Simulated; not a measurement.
# S on Ag(111): change of the work function, part 4 of 5

Aim: the work function of Ag(111) at several coverages of S (fcc site), and the dipole that each adsorbate carries.

Plane-wave DFT, PBE, built-in PAW.

So far, work function, upper face (eV): step 2 (the clean slab) 4.47; step 3 (17 atoms, coverage 0.25 ML, cell 2x2) 5.59; step 4 (18 atoms, coverage 0.5 ML, cell 2x2) 5.85; step 5 (5 atoms, coverage 1 ML, cell 1x1) 5.67.

### 7. The slab at 0.25 ML, atoms frozen

This step: plane-wave DFT, PBE, built-in PAW.

System of this step: Ag16S (S/Ag(111)). The cell holds 17 atoms: 16 Ag and 1 S. Its edges and angles: a = 5.784 Å, b = 5.784 Å, c = 27.187 Å, α = 90.0°, β = 90.0°, γ = 60.0°. Vacuum lies along c.

To see where the charge goes, the covered slab, the bare substrate and the adsorbate layer are each run at the same frozen positions and on the same grid.

Input file input.yaml:

```yaml
crystal:
  lattice:
    - [5.7841334702, 1.0e-10, 0.0]
    - [2.892066735, 5.0092065241, 0.0]
    - [0.0, 0.0, 27.1867308426]
  atoms:
    - { symbol: Ag, position: [0.0, 0.0, 0.3310438483] }
    - { symbol: Ag, position: [0.1666666667, 0.1666666667, 0.4179010219] }
    - { symbol: Ag, position: [0.3331430487, 0.3331430487, 0.5057874038] }
    - { symbol: Ag, position: [-0.0047430494, -0.0047430494, 0.5960641814] }
    - { symbol: Ag, position: [0.0, 0.5, 0.3310438483] }
    - { symbol: Ag, position: [0.1666666667, 0.6666666667, 0.4179010219] }
    - { symbol: Ag, position: [0.3331430487, 0.8337139027, 0.5057874038] }
    - { symbol: Ag, position: [-0.0047430494, 0.5094860988, 0.5960641814] }
    - { symbol: Ag, position: [0.5, 0.0, 0.3310438483] }
    - { symbol: Ag, position: [0.6666666667, 0.1666666667, 0.4179010219] }
    - { symbol: Ag, position: [0.8337139027, 0.3331430487, 0.5057874038] }
    - { symbol: Ag, position: [0.5094860988, -0.0047430494, 0.5960641814] }
    - { symbol: Ag, position: [0.5, 0.5, 0.3310438483] }
    - { symbol: Ag, position: [0.6666666667, 0.6666666667, 0.4179010219] }
    - { symbol: Ag, position: [0.8333333333, 0.8333333333, 0.5086746082] }
    - { symbol: Ag, position: [0.5, 0.5, 0.5925243394] }
    - { symbol: S, position: [0.1666666667, 0.1666666667, 0.6594775096] }
kpoints:
  mp_grid: { grid: [6, 6, 1] }
hamiltonian:
  xc: pbe
scf:
  occupations: { method: fermi_dirac, width: 0.1 }
  convergence: { dr2_threshold: 1.0e-08 }
efield:
  axis: 3
  dipole_correction: true
  ramp_position: 0.97
  ramp_width: 0.06
output:
  write_potential: true
  write_density: true
  volumetric_format: npy
```

Command:

```sh
> dft run input.yaml --threads 4 --pin off --max-ram 12288MiB --backend cpu --events-out ev --progress --plain --runs-dir out
```

Numbers of over 12 decimals in the logs are rounded to 6 here.

The log of the run:

```text
[...]
Crystal: 17 atoms, lattice volume = 787.706 Å³
Basis set: ecut = 420 eV, 15475 PW (Γ)
Bands: 186, of which v1, the nominal top of the filled ones, is band 155 counted from 1 (154 counted from 0)
Symmetry: 6 space group operations
[...]
k-points: 7 of 36 (time reversal used)
[...]
SCF iter   1: F=—  HF=-122348.692168 eV  |F-HF|=—  |Δ(HF+E_count)|=         —  Δρ=2.28e-3  dr2=4.66e-1  ethr=1.77e-3  p=-0.204 e·Å  D=-4.69e-2 V/Å  ΔV_dip=1.28 eV  dr2_dipole=1.75e-1  V_vac-E_F(+/−)=5.62/4.34 eV  ⟨swp⟩=6.4  Hψ=5124  notcnv=0  defer=101
[...]
SCF iter   9: F=-122348.696081 eV  HF=-122348.696081 eV  |F-HF|=1.41e-9  |Δ(HF+E_count)|=   1.54e-9  Δρ=5.00e-7  dr2=1.64e-9  ethr=3.23e-12  p=-0.179 e·Å  D=-4.11e-2 V/Å  ΔV_dip=1.12 eV  dr2_dipole=4.99e-11  V_vac-E_F(+/−)=5.59/4.47 eV  ⟨swp⟩=17.4  Hψ=5378  notcnv=0
SCF 1 converged in 9 iterations: F = -122348.696081 eV  dr2 = 1.64e-9
[...]
SCF converged after 9 iterations
Free energy (F): -122348.696081 eV
[...]
Internal energy: -122348.515965 eV  (E = F + TS)
E sigma→0 (E₀):  -122348.606023 eV
Entropy (-TS):   -0.180116 eV (-10.595 meV/atom)
Fermi energy:    2.993707 eV
Dipole field:    D = -0.041082 V/Å  (p = -0.178837 e·Å, saw-weighted, corrected)
Work function:   Φ+ = 5.5914 eV   Φ− = 4.4745 eV
[...]
--- Band table (eV; the first three rows and the last of 7) ---
  k-point 0: bands = [... 151 lower, 2.4091, 3.2282, 3.2300, 3.2300, 3.6193, 3.9710, 3.9710, 4.1080, ... 27 higher]
  k-point 1: bands = [... 151 lower, 1.9042, 2.5780, 2.8608, 2.9972, 3.0919, 3.7019, 3.7334, 4.1532, ... 27 higher]
  k-point 2: bands = [... 151 lower, 1.7501, 2.1021, 2.7556, 2.8054, 3.1598, 3.4602, 3.6809, 4.0616, ... 27 higher]
  k-point 6: bands = [... 151 lower, 1.2320, 1.5107, 1.7487, 2.6746, 2.8940, 3.5108, 4.7302, 4.8296, ... 27 higher]
```

Run time: 18 s. Hardware: 4 threads of Intel Xeon 6975P-C (Granite Rapids), shared host; peak memory 3.2 GiB.

Numbers from this step:

| Quantity | Value |
| --- | --- |
| energy at zero smearing | -122348.6060 eV |
| work function, upper face | 5.591 eV |
| work function, lower face | 4.475 eV |
| dipole along the normal | -0.1788 e·Å |
| step between the vacuum levels | 1.117 eV |

The work function of the upper face is 5.59 eV.

### 8. The substrate of the 0.25 ML cell alone

System of this step: S/Ag(111), substrate alone, atoms held. The cell holds 16 atoms: 16 Ag. Its edges and angles: a = 5.784 Å, b = 5.784 Å, c = 27.187 Å, α = 90.0°, β = 90.0°, γ = 60.0°. Vacuum lies along c.

The second part, atoms unmoved.

Edit input.yaml of step 7 so:

```diff
@@ -22,3 +22,2 @@
     - { symbol: Ag, position: [0.5, 0.5, 0.5925243394] }
-    - { symbol: S, position: [0.1666666667, 0.1666666667, 0.6594775096] }
 kpoints:
```

The log of the run:

```text
[...]
Crystal: 16 atoms, lattice volume = 787.706 Å³
Basis set: ecut = 420 eV, 15475 PW (Γ)
Bands: 183, of which v1, the nominal top of the filled ones, is band 152 counted from 1 (151 counted from 0)
Symmetry: 6 space group operations
[...]
k-points: 7 of 36 (time reversal used)
[...]
SCF iter   1: F=—  HF=-121446.107022 eV  |F-HF|=—  |Δ(HF+E_count)|=         —  Δρ=1.31e-3  dr2=7.59e-2  ethr=1.77e-3  p=-0.000 e·Å  D=-8.97e-5 V/Å  ΔV_dip=0.00 eV  dr2_dipole=7.12e-4  V_vac-E_F(+/−)=4.38/4.38 eV  ⟨swp⟩=6.3  Hψ=4988  notcnv=0  defer=88
[...]
SCF iter   8: F=-121446.121634 eV  HF=-121446.121634 eV  |F-HF|=8.88e-10  |Δ(HF+E_count)|=   1.23e-8  Δρ=6.51e-7  dr2=3.49e-9  ethr=3.29e-12  p=-0.003 e·Å  D=-6.44e-4 V/Å  ΔV_dip=0.02 eV  dr2_dipole=7.14e-12  V_vac-E_F(+/−)=4.47/4.45 eV  ⟨swp⟩=14.6  Hψ=6537  notcnv=0
SCF 1 converged in 8 iterations: F = -121446.121634 eV  dr2 = 3.49e-9
[...]
SCF converged after 8 iterations
Free energy (F): -121446.121634 eV
[...]
Internal energy: -121445.992234 eV  (E = F + TS)
E sigma→0 (E₀):  -121446.056934 eV
Entropy (-TS):   -0.129400 eV (-8.088 meV/atom)
Fermi energy:    3.140540 eV
Dipole field:    D = -0.000642 V/Å  (p = -0.002794 e·Å, saw-weighted, corrected)
Work function:   Φ+ = 4.4650 eV   Φ− = 4.4476 eV
[...]
--- Band table (eV; the first three rows and the last of 7) ---
  k-point 0: bands = [... 148 lower, 3.2575, 3.2575, 3.2641, 3.3060, 4.0181, 4.0181, 4.0444, 4.4935, ... 27 higher]
  k-point 1: bands = [... 148 lower, 2.3564, 2.5540, 3.0511, 3.0529, 3.6901, 3.7259, 3.7466, 3.9944, ... 27 higher]
  k-point 2: bands = [... 148 lower, 0.9488, 2.6852, 2.8711, 2.8762, 3.0021, 3.5897, 3.6070, 4.6645, ... 27 higher]
  k-point 6: bands = [... 148 lower, 0.6807, 0.6860, 2.1968, 2.2302, 2.2323, 4.3828, 4.3887, 4.4178, ... 27 higher]
```

It took 16 s on 4 threads; peak memory 3.1 GiB.

Numbers from this step:

- energy at zero smearing: -121446.0569 eV
- work function, upper face: 4.465 eV
- dipole along the normal: -0.002794 e·Å

The work function of the upper face is 4.47 eV.

### 9. The adsorbate layer of the 0.25 ML cell alone

System of this step: S/Ag(111), adsorbate layer alone, atoms held. The cell holds 1 atom: 1 S. Its edges and angles: a = 5.784 Å, b = 5.784 Å, c = 27.187 Å, α = 90.0°, β = 90.0°, γ = 60.0°. Vacuum lies along c.

The third part; a free layer of atoms may carry a moment, so spin is on.

input.yaml, the sections that differ from step 8:

```yaml
crystal:
  lattice:
    - [5.7841334702, 1.0e-10, 0.0]
    - [2.892066735, 5.0092065241, 0.0]
    - [0.0, 0.0, 27.1867308426]
  atoms:
    - { symbol: S, position: [0.1666666667, 0.1666666667, 0.6594775096], spin: 1.0 }
magnetization:
  spin_polarized: true
# kpoints, hamiltonian, scf, efield, output: as in step 8
```

The log of the run:

```text
[...]
Crystal: 1 atoms, lattice volume = 787.706 Å³
Basis set: ecut = 420 eV, 15475 PW (Γ)
Bands: 8, of which v1, the nominal top of the filled ones, is band 3 counted from 1 (2 counted from 0)
Symmetry: 12 space group operations
k-points: 7 of 36
[...]
Starting moments: Σ|m| = 1 μB on 1 of 1 site
[...]
SCF iter  15: F=—  HF=-899.030460 eV  |F-HF|=—  |Δ(HF+E_count)|=   3.89e-3  Δρ=1.35e-4 (↑7.55e-5 ↓1.35e-4)  dr2=2.66e-4  dr2_m=1.19e-5  M=2.000 μB ∫|m|=2.002 μB  β_m=1.20  ethr=8.78e-6  p=0.000 e·Å  D=1.67e-6 V/Å  ΔV_dip=-0.00 eV  dr2_dipole=2.95e-13  V_vac-E_F(+/−)=5.95/5.95 eV  ⟨swp⟩=2.0  Hψ=162  notcnv=0
[...]
spin-set hold released at iteration 15 (site moments' squared step at or under half its running peak, from the soft ceiling on): the magnetisation degrees of freedom join the quasi-Newton model from the next iteration; the mixer history was flushed
SCF iter  16: F=—  HF=-899.030453 eV  |F-HF|=—  |Δ(HF+E_count)|=   6.76e-6  Δρ=8.71e-5 (↑6.37e-5 ↓8.71e-5)  dr2=1.46e-4  dr2_m=1.10e-6  M=2.000 μB ∫|m|=2.002 μB  β_m=1.20  ethr=4.43e-6  p=0.000 e·Å  D=1.79e-6 V/Å  ΔV_dip=-0.00 eV  dr2_dipole=5.83e-14  V_vac-E_F(+/−)=5.95/5.95 eV  ⟨swp⟩=1.5  Hψ=198  notcnv=0  κ⁻¹=1.0e0(r=1)
density mixer auto → broyden: no gap read (density of states about μ 1.56 of a free-electron gas's, 10 screened modes)
SCF iter  17: F=—  HF=-899.030412 eV  |F-HF|=—  |Δ(HF+E_count)|=   4.05e-5  Δρ=1.24e-5 (↑1.24e-5 ↓9.19e-6)  dr2=4.79e-7  dr2_m=7.84e-7  M=2.000 μB ∫|m|=2.002 μB  β_m=1.20  ethr=2.43e-6  p=0.000 e·Å  D=1.93e-6 V/Å  ΔV_dip=-0.00 eV  dr2_dipole=5.35e-15  V_vac-E_F(+/−)=5.96/5.96 eV  ⟨swp⟩=1.9  Hψ=144  notcnv=0  κ⁻¹=4.5e-2(r=2)
[...]
SCF iter  21: F=-899.030430 eV  HF=-899.030430 eV  |F-HF|=3.15e-11  |Δ(HF+E_count)|=   1.94e-9  Δρ=3.05e-7 (↑3.01e-7 ↓3.05e-7)  dr2=1.38e-9  dr2_m=6.81e-11  M=2.000 μB ∫|m|=2.002 μB  ethr=1.03e-10  p=0.000 e·Å  D=1.92e-6 V/Å  ΔV_dip=-0.00 eV  dr2_dipole=3.17e-17  V_vac-E_F(+/−)=5.96/5.96 eV  ⟨swp⟩=2.8  Hψ=334  notcnv=0
SCF 1 converged in 21 iterations: F = -899.030430 eV  dr2 = 1.38e-9
[...]
this state was not tested for a lower state beside it, because the mixer in use, unlike msr1, does not test its closes by its own steps (another_mixer; see scf.mixing.algorithm and scf.lower_state_search)
SCF converged after 21 iterations
Magnetization: 2.0000 μB (4.0000 up, 2.0000 down)
Absolute magnetization: 2.0005 μB (∫|ρ↑−ρ↓|, with the PAW one-centre terms)
[...]
Per-site moments (μB) at R_I (Å): [(1.987787, 2.385955)]
Free energy (F): -899.030430 eV
[...]
Internal energy: -898.883732 eV  (E = F + TS)
E sigma→0 (E₀):  -898.957081 eV
Entropy (-TS):   -0.146698 eV (-146.698 meV/atom)
Fermi energy:    -5.687945 eV
Dipole field:    D = 0.000002 V/Å  (p = 0.000008 e·Å, saw-weighted, corrected)
Work function:   Φ+ = 5.9600 eV   Φ− = 5.9601 eV
[...]
--- Band table (eV; the first three rows and the last of 14) ---
[...]
```

Elapsed: 3.3 s, on 4 threads; peak memory 0.87 GiB.

This step gave:

```yaml
energy_at_zero_smearing: -898.9571 eV
total_moment: 2.000 μB
site_moments: 1.988 μB
work_function_upper_face: 5.960 eV
dipole_along_the_normal: 8.37e-6 e·Å
```

Site moment by atom:

| atom | site moment (μB) |
| --- | --- |
| S1 | 1.99 |

The free layer carries a moment of 2.0 μB a cell.

### 10. Where the charge went at 0.25 ML

This step: plane-wave DFT, PBE, built-in PAW; density difference on adsorption.

The densities of the parts are taken from that of the whole and averaged over planes; the first moment of what is left gives the step in the potential.

Numbers from this step:

| Property | Result |
| --- | --- |
| largest charge moved | -0.003421 e/Å² |
| potential step from the moved charge | 1.100 eV |

The electron density difference oscillates, so the rows of the table below give means over windows of 1 Å about each position, cut where the curve ends. Its maxima inside the range that stand out by 2 % of the span (Å: e/Å³): 9.1: 5.5e-4, 9.8: 5.2e-4, 11.0: -2.5e-4, 12.2: 1.7e-4, 14.7: 0.00209, 16.3: -0.00184, 17.3: 0.00497, 18.5: 0.00349. Its minima: 9.3: 2.2e-4, 10.6: -5.2e-4, 11.3: -6.7e-4, 13.5: -4.0e-4, 15.9: -0.00273, 16.7: -0.00492, 18.0: -0.00364.

Planar mean, whole system less its parts. Electron density difference against z; means over each step:

| z (Å) | electron density difference (e/Å³) |
| --- | --- |
| 4 | -3.1e-7 |
| 5 | -3.0e-6 |
| 6 | -2.2e-5 |
| 7 | -1.0e-4 |
| 8 | -4.6e-5 |
| 9 | 3.2e-4 |
| 10 | 1.7e-4 |
| 11 | -4.4e-4 |
| 12 | 1.9e-5 |
| 13 | -1.2e-4 |
| 14 | 3.5e-5 |
| 15 | 8.7e-4 |
| 16 | -0.00240 |
| 17 | 3.8e-5 |
| 18 | -5.7e-4 |
| 19 | 0.00206 |
| 20 | 1.7e-4 |
| 21 | 7.0e-6 |
| 22 | 1.6e-7 |

Planar mean, whole system less its parts. The electrons moved below z by z:

| z (Å) | electrons moved below z (e/Å²) |
| --- | --- |
| 4 | -1.2e-7 |
| 5 | -1.3e-6 |
| 6 | -1.1e-5 |
| 7 | -6.9e-5 |
| 8 | -1.9e-4 |
| 9 | 1.1e-5 |
| 10 | 3.9e-4 |
| 11 | 1.1e-4 |
| 12 | -1.6e-4 |
| 13 | -1.2e-4 |
| 14 | -3.4e-4 |
| 15 | 8.5e-4 |
| 16 | -7.4e-4 |
| 17 | -0.00339 |
| 18 | -0.00247 |
| 19 | -6.0e-4 |
| 20 | -2.9e-5 |
| 21 | -8.2e-7 |
| 22 | 8.8e-8 |

### 11. A changed input: crystal.symmetry = {"detect": false}

This step: plane-wave DFT, PBE, built-in PAW.

System of this step: Ag4S (S/Ag(111)). The cell holds 5 atoms: 4 Ag and 1 S. Cell: a = 2.892 Å, b = 2.892 Å, c = 27.187 Å, α = 90.0°, β = 90.0°, γ = 60.0°. Vacuum lies along c.

A run with a changed input: it repeats the earlier run at 1 ML with crystal.symmetry to detect: false.

input.yaml, the sections that differ from step 9:

```yaml
crystal:
  lattice:
    - [2.8920667351, 0.0, 0.0]
    - [1.4460333675, 2.504603262, 0.0]
    - [0.0, 0.0, 27.1867308426]
  atoms:
    - { symbol: Ag, position: [0.0, 0.0, 0.3310438483] }
    - { symbol: Ag, position: [0.3333333333, 0.3333333333, 0.4179010219] }
    - { symbol: Ag, position: [0.6666666667, 0.6666666667, 0.5057630161] }
    - { symbol: Ag, position: [0.0, 0.0, 0.5944532751] }
    - { symbol: S, position: [0.3333333333, 0.3333333333, 0.6689561517] }
  symmetry: { detect: false }
kpoints:
  mp_grid: { grid: [12, 12, 1] }
relax:
  f_tol: 0.02
  max_steps: 60
  constraints: [{ sites: [0, 1] }]
output:
  bader: true
  write_potential: true
  write_density: true
  volumetric_format: npy
# hamiltonian, scf, efield: as in step 9
# magnetization: removed
```

The log of the run:

```text
the start keeps a symmetry that the run doesn't impose, so 3 atoms are moved at random by 1.00e-2 Å, to let the relaxation leave a saddle point. relax.escape_saddle: false keeps them in place
[...]
Crystal: 5 atoms, lattice volume = 196.927 Å³
Basis set: ecut = 420 eV, 3859 PW (Γ), exchange–correlation on 40×40×384 points (8 copies of the dense FFT grid, shifted against one another)
Bands: 50, of which v1, the nominal top of the filled ones, is band 41 counted from 1 (40 counted from 0)
Symmetry: 1 space group operations
k-points: 74 of 144 (time reversal used)
[...]
SCF iter   1: F=—  HF=-31263.015199 eV  |F-HF|=—  |Δ(HF+E_count)|=         —  Δρ=5.91e-3  dr2=1.93e0  ethr=1.77e-3  p=-0.059 e·Å  D=-5.41e-2 V/Å  ΔV_dip=1.47 eV  dr2_dipole=9.88e-1  V_vac-E_F(+/−)=5.67/4.20 eV  ⟨swp⟩=9.0  Hψ=16677  notcnv=0  defer=107
[...]
SCF iter  10: F=-31262.983447 eV  HF=-31262.983447 eV  |F-HF|=1.58e-9  |Δ(HF+E_count)|=   1.50e-9  Δρ=5.76e-7  dr2=1.44e-9  ethr=1.22e-11  p=-0.046 e·Å  D=-4.19e-2 V/Å  ΔV_dip=1.14 eV  dr2_dipole=7.21e-12  V_vac-E_F(+/−)=5.59/4.46 eV  ⟨swp⟩=8.5  Hψ=22298  notcnv=0
SCF 1 converged in 10 iterations: F = -31262.983447 eV  dr2 = 1.44e-9
[...]
relax step   1: F+E_penalty+E_count = -31262.98344736 eV  Δ(F+E_penalty+E_count) = +0.000e0 eV  max|allowed force component| = 4.976e-1 eV/Å  Δτ_max = 0.0000 Å  (10 SCF iters, accepted)
[...]
SCF iter   8: F=-31263.010800 eV  HF=-31263.010800 eV  |F-HF|=3.26e-9  |Δ(HF+E_count)|=   2.40e-8  Δρ=7.95e-7  dr2=2.93e-9  ethr=1.22e-11  p=-0.047 e·Å  D=-4.31e-2 V/Å  ΔV_dip=1.17 eV  dr2_dipole=2.15e-10  V_vac-E_F(+/−)=5.63/4.46 eV  ⟨swp⟩=7.2  Hψ=24791  notcnv=0
SCF 2 converged in 8 iterations: F = -31263.010800 eV  dr2 = 2.93e-9
relax step   2: F+E_penalty+E_count = -31263.01079963 eV  Δ(F+E_penalty+E_count) = -2.735e-2 eV  max|allowed force component| = 2.082e-1 eV/Å  Δτ_max = 0.1096 Å  (8 SCF iters, accepted)
SCF iter   1: F=—  HF=-31263.017868 eV  |F-HF|=—  |Δ(HF+E_count)|=         —  Δρ=1.41e-3  dr2=3.72e-3  ethr=3.41e-5  p=-0.047 e·Å  D=-4.31e-2 V/Å  ΔV_dip=1.17 eV  dr2_dipole=9.34e-5  V_vac-E_F(+/−)=5.64/4.47 eV  ⟨swp⟩=3.9  Hψ=9183  notcnv=0  defer=146
[...]
SCF iter   8: F=-31263.017309 eV  HF=-31263.017309 eV  |F-HF|=5.21e-9  |Δ(HF+E_count)|=   7.02e-9  Δρ=5.11e-7  dr2=1.26e-9  ethr=1.22e-11  p=-0.049 e·Å  D=-4.47e-2 V/Å  ΔV_dip=1.21 eV  dr2_dipole=1.15e-10  V_vac-E_F(+/−)=5.68/4.46 eV  ⟨swp⟩=8.4  Hψ=21785  notcnv=0
SCF 3 converged in 8 iterations: F = -31263.017309 eV  dr2 = 1.26e-9
relax step   3: F+E_penalty+E_count = -31263.01730925 eV  Δ(F+E_penalty+E_count) = -6.510e-3 eV  max|allowed force component| = 1.079e-2 eV/Å  Δτ_max = 0.0467 Å  (8 SCF iters, accepted)
[...]
WARN: the relaxation ended near the 6 symmetry operations of its rattled start. A stable structure does so, and so can a saddle point along a move or strain that wasn't checked. `relax.random_displacement` or `relax.escape_saddle: true` tries the moves, and a distorted `crystal.lattice` a strain
SCF converged after 8 iterations
Free energy (F): -31263.017309 eV
[...]
Internal energy: -31262.937945 eV  (E = F + TS)
E sigma→0 (E₀):  -31262.977627 eV
Entropy (-TS):   -0.079365 eV (-15.873 meV/atom)
Fermi energy:    3.827406 eV
Dipole field:    D = -0.044636 V/Å  (p = -0.048576 e·Å, saw-weighted, corrected)
Work function:   Φ+ = 5.6756 eV   Φ− = 4.4621 eV
[...]
--- Forces (eV/Å), atoms counted from 1 ---
  atom   1  Ag    -0.00000371    -0.00001405    -0.13369354
  atom   2  Ag     0.00005953     0.00046229     0.13550555
  atom   3  Ag     0.00009260    -0.00017487    -0.01078556
  atom   4  Ag     0.00039049    -0.00048775     0.01053482
  atom   5  S     -0.00053887     0.00021382    -0.00156185
  max |Σ_I F_I| component: 5.77e-7 eV/Å
--- Band table (eV; the first three rows and the last of 74) ---
  k-point 0: bands = [... 37 lower, 0.5177, 0.8007, 0.8013, 1.1701, 3.5090, 6.1304, 6.1304, 7.0069, ... 5 higher]
  k-point 1: bands = [... 37 lower, 0.5189, 0.6598, 0.8061, 1.7131, 3.8508, 5.4286, 5.9677, 7.1503, ... 5 higher]
  k-point 2: bands = [... 37 lower, 0.5164, 0.8181, 0.9939, 2.4809, 3.8822, 4.6704, 5.5678, 7.5166, ... 5 higher]
  k-point 73: bands = [... 37 lower, 1.1701, 2.4252, 4.1223, 4.3232, 4.9144, 5.4019, 6.0873, 7.9607, ... 5 higher]
--- Relaxed structure (3 steps of the walk, 3 accepted, 0 SCFs on fresh bases) ---
  F+E_penalty+E_count = -31263.01730925 eV   max|allowed force component| = 1.079e-2 eV/Å
  atoms:
    - { symbol: Ag, position: [0.0, 0.0, 0.3310438483] }
    - { symbol: Ag, position: [0.333333, 0.333333, 0.417901] }
    - { symbol: Ag, position: [0.666512, 0.667073, 0.506633] }
    - { symbol: Ag, position: [-8.312673324215129e-5, 0.000626068, 0.595058] }
    - { symbol: S, position: [0.334162, 0.333662, 0.674957] }
--- Bader charges: 5 sites ---
  site symbol  charge [e]  shift [e]
     0     Ag     -0.0212     0.0000
     1     Ag      0.0192     0.0000
     2     Ag      0.0031     0.0000
     3     Ag      0.1919     0.0002
     4      S     -0.1930     0.0002
  estimated error of the sums over rays = 4.0e-4 e
```

The job ended after 24 s (4 threads; peak memory 0.87 GiB; 92 s of CPU time).

Step by step:

| step | energy less that of the first step (eV) | largest force component (eV/Å) |
| --- | --- | --- |
| 1 | 0.0000 | 0.4976 |
| 2 | -0.0274 | 0.2082 |
| 3 | -0.0339 | 0.0108 |

The atoms that moved most (Å):

| atom | dx | dy | dz | length |
| --- | --- | --- | --- | --- |
| S5 | 0.003 | 0.001 | 0.163 | 0.163 |
| Ag3 | 0.000 | 0.001 | 0.024 | 0.024 |
| Ag4 | 0.001 | 0.002 | 0.016 | 0.017 |

The relaxed structure:

```
Ag S
1.0
     2.89207    0.00000    0.00000
     1.44603    2.50460    0.00000
     0.00000    0.00000   27.18673
Ag S
4 1
Direct
  0.00000 0.00000 0.33104
  0.33333 0.33333 0.41790
  0.66651 0.66707 0.50663
  0.99992 0.00063 0.59506
  0.33416 0.33366 0.67496
```

This step gave:

| Quantity | Value |
| --- | --- |
| energy at zero smearing | -31262.9776 eV |
| work function, upper face | 5.676 eV |
| work function, lower face | 4.462 eV |
| dipole along the normal | -0.04858 e·Å |
| step between the vacuum levels | 1.213 eV |

| quantity | this run | earlier run | difference |
| --- | --- | --- | --- |
| work function, upper face (eV) | 5.676 | 5.674 | 0.0012 |
| work function, lower face (eV) | 4.462 | 4.458 | 0.0036 |
| dipole along the normal (e·Å) | -0.04858 | -0.04868 | 9.9e-5 |

Nothing in the table moves by 0.01 in its unit (for the dipole 0.5 % and 5e-5 e·Å).

(Part 4 of 5 ends here.)

[Logs are printed without paths, hosts, clocks, repeated set-up lines and the standing remarks that a program may print on its own settings, such as how far it seeks lower states.]

[Hosts, paths, dates, database ids (printed as entryN), source tags and the programs' standing remarks are cut or masked in the printed files.]

[Maps of the electrostatic potential energy from the program leave out the sawtooth potential of an applied field or a dipole correction, so their vacuum need not be flat; planar profiles and work functions include it.]
